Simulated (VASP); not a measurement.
# Work function of Ta(110) from the bulk Fermi level carried onto a slab's vacuum level

My slab run for Ta(110) gives a work function by one subtraction, vacuum level less Fermi level. The number matters for electron emission and for contact barriers, where the metal is a thick piece and not a film a few atomic layers deep. In so thin a film the motion across it is quantised, and the Fermi level swings with thickness as subbands cross it. I therefore want the Fermi level of the bulk crystal on the slab's energy scale, as a check on the direct reading.

## Why the two runs have different zeros

I start from Poisson's equation for the electrostatic potential energy $V$ of an electron in the total charge density $\rho$ of nuclei and electrons:

$$\nabla^2 V=\frac{e\rho}{\varepsilon_0}.$$

In a periodic cell both sides are Fourier sums over the reciprocal vectors $\mathbf G$, so that

$$-G^2V_{\mathbf G}=\frac{e\rho_{\mathbf G}}{\varepsilon_0},\qquad V_{\mathbf G}=-\frac{e\rho_{\mathbf G}}{\varepsilon_0G^2}\quad(\mathbf G\neq0).$$

For $\mathbf G=0$ the equation reads $0=0$, because the cell is neutral. The cell average $V_0$ is left free, and the program fixes it by convention. The slab cell averages over metal and vacuum, the bulk cell over metal alone, so the same convention gives two different zeros.

## What remains in the middle of the slab

Here I make the main approximation: around the middle plane, $z=0$, the slab has the charge density of the bulk. The difference $u=V_{slab}-V_{bulk}$ then obeys $\nabla^2u=0$ in that region. With in-plane reciprocal vectors $\mathbf g$, its general form is

$$u=A+Bz+\sum_{\mathbf g\neq0}\left(a_{\mathbf g}e^{gz}+b_{\mathbf g}e^{-gz}\right)e^{i\mathbf g\cdot\mathbf r}.$$

The terms in the sum come from the surface regions and die away exponentially towards the middle. The term $Bz$ is a uniform field, which a metal screens out. Only the constant $A=\delta$ survives.

To read it I use the potential at an atomic core, averaged over a narrow weight $w$ with $\int w\,d^3r=1$:

$$C_{slab}-C_{bulk}=\int (V_{bulk}+\delta)\,w\,d^3r-\int V_{bulk}\,w\,d^3r=\delta.$$

The core potential has no absolute meaning here; it is a marker, and the same $w$ must serve in both runs.

Equal densities also give equal exchange-correlation potentials, so the Kohn-Sham potentials differ by $\delta$ alone. Adding a constant to the potential leaves each orbital unchanged and moves its energy by that constant:

$$\left[-\frac{\hbar^2}{2m}\nabla^2+V_{KS}+\delta\right]\psi=(\varepsilon+\delta)\psi.$$

The bulk Fermi level moves with the rest, and the work function follows:

$$E_b'=E_b+\delta,\qquad \Phi=V_{vac}-(E_b+\delta).$$

This route should settle with thickness as soon as the middle is bulk-like, whereas the slab's own level still feels the confinement.

| quantity | symbol | value | unit | origin |
| --- | --- | --- | --- | --- |
| Fermi level of the bulk crystal, on that run's own zero | $E_b$ | 5.801 | eV | computed [1] |
| vacuum level above the upper face, on the slab's zero | $V_{vac}$ | 6.111 | eV | computed [1] |
| Fermi level of the slab | $E_s$ | 1.263 | eV | computed [1] |
| distance between the slab's outer atomic planes | $t$ | 13.67 | Å | computed [1] |
| electrostatic potential at the core of Ta in the bulk | $C_{b,Ta}$ | −34.4101 | eV | computed [1] |
| the same at the Ta atom nearest the middle of the slab | $C_{s,Ta}$ | −38.9037 | eV | computed [1] |
| core potential at the outermost atom, Ta | $C_{s,out}$ | −39.4024 | eV | computed [1] |
| core potential at the Ta atom of the next layer outwards | $C_{s,next}$ | −38.9436 | eV | computed [1] |

[1] Computed: VASP 6.6.1, plane waves and PAW, Kohn-Sham DFT, PBEsol.

## The numbers

The shift, read at the Ta atom nearest the middle, is

$$\delta=C_{s,Ta}-C_{b,Ta}=-38.9037\ \text{eV}+34.4101\ \text{eV}=-4.494\ \text{eV}.$$

The sign is right: vacuum raises the average of the slab cell, so the metal lies lower against that average than it does in the bulk cell.

The bulk Fermi level on the slab's zero is

$$E_b'=5.801\ \text{eV}-4.494\ \text{eV}=1.307\ \text{eV},$$

and the work function by the bulk reference is

$$\Phi=6.111\ \text{eV}-1.307\ \text{eV}=4.804\ \text{eV}.$$

The direct reading from the slab is

$$\Phi_{dir}=V_{vac}-E_s=6.111\ \text{eV}-1.263\ \text{eV}=4.848\ \text{eV}.$$

The vacuum level is common to both, so their difference is only that of the two Fermi levels:

$$\Delta_q=E_s-E_b'=1.263\ \text{eV}-1.307\ \text{eV}=-0.044\ \text{eV}.$$

Before I call this a film effect, I test the main approximation. If the middle were bulk-like, the next layer outwards should show nearly the same core potential. It gives

$$\Delta C=C_{s,next}-C_{s,Ta}=-38.9436\ \text{eV}+38.9037\ \text{eV}=-0.040\ \text{eV}.$$

| quantity | this estimate | held against | unit | estimate less reference |
| --- | --- | --- | --- | --- |
| work function by the bulk reference; reference: the slab's own Fermi level | 4.804 | 4.848 (a) | eV | −0.044 |

(a) Full calculation, as in [1].

## How far I trust it

The bulk reference gives the smaller work function, by 0.044 eV. The reference value comes from the same slab and is itself touched by confinement, so this compares two routes within PBEsol and leaves the surface dipole they share untested.

The step $\Delta C$ is almost as large as the gap. Had I read the marker one layer further out, $\Phi$ would have risen by 0.040 eV and the two routes would nearly coincide. The middle of this slab is thus settled only to some hundredths of an eV, and I do not take $\Delta_q$ as a pure confinement shift. The different k meshes of the two runs matter at a similar level. The cutoffs differ too, 420 eV in the bulk and 320 eV in the slab, so basis errors in the core potentials need not cancel.

My answer for Ta(110) is a computed work function of 4.80 eV, uncertain by roughly 0.05 eV from the alignment. At this thickness the bulk reference has not yet earned its advantage over the direct reading. The method would fail outright with a marker near the surface: the outermost core potential lies about half an eV below the middle one, and $\Phi$ would come out too high by that amount.

## Next calculation

Next I would run a thicker slab, with the bulk run's cutoff and a matching density of k points. The full calculation shows that the core potential changes more in the last step to the middle than in the step before it, so the layers do not settle in a smooth decay, and I cannot extrapolate from them which way $\Phi$ will move. The test is whether the core potentials of the middle layers come together. Once they do, the bulk reference can be trusted more closely, and the direct value should approach it as the film thickens.

Measured cost of this study's runs, whether or not they are used above (VASP, PBEsol, Ta), all on 4 MPI ranks of AMD EPYC 7R43 (Zen 3), shared host:

| run | atoms | k-mesh | cutoff | wall time |
| --- | --- | --- | --- | --- |
| cell relaxation | 1 | 16×16×16 | 420 eV | 8.2 s |
| relaxation of atoms | 7 | 13×13×1 | 320 eV | 97 s |
| SCF | 7 | 13×13×1 | 320 eV | 38 s |
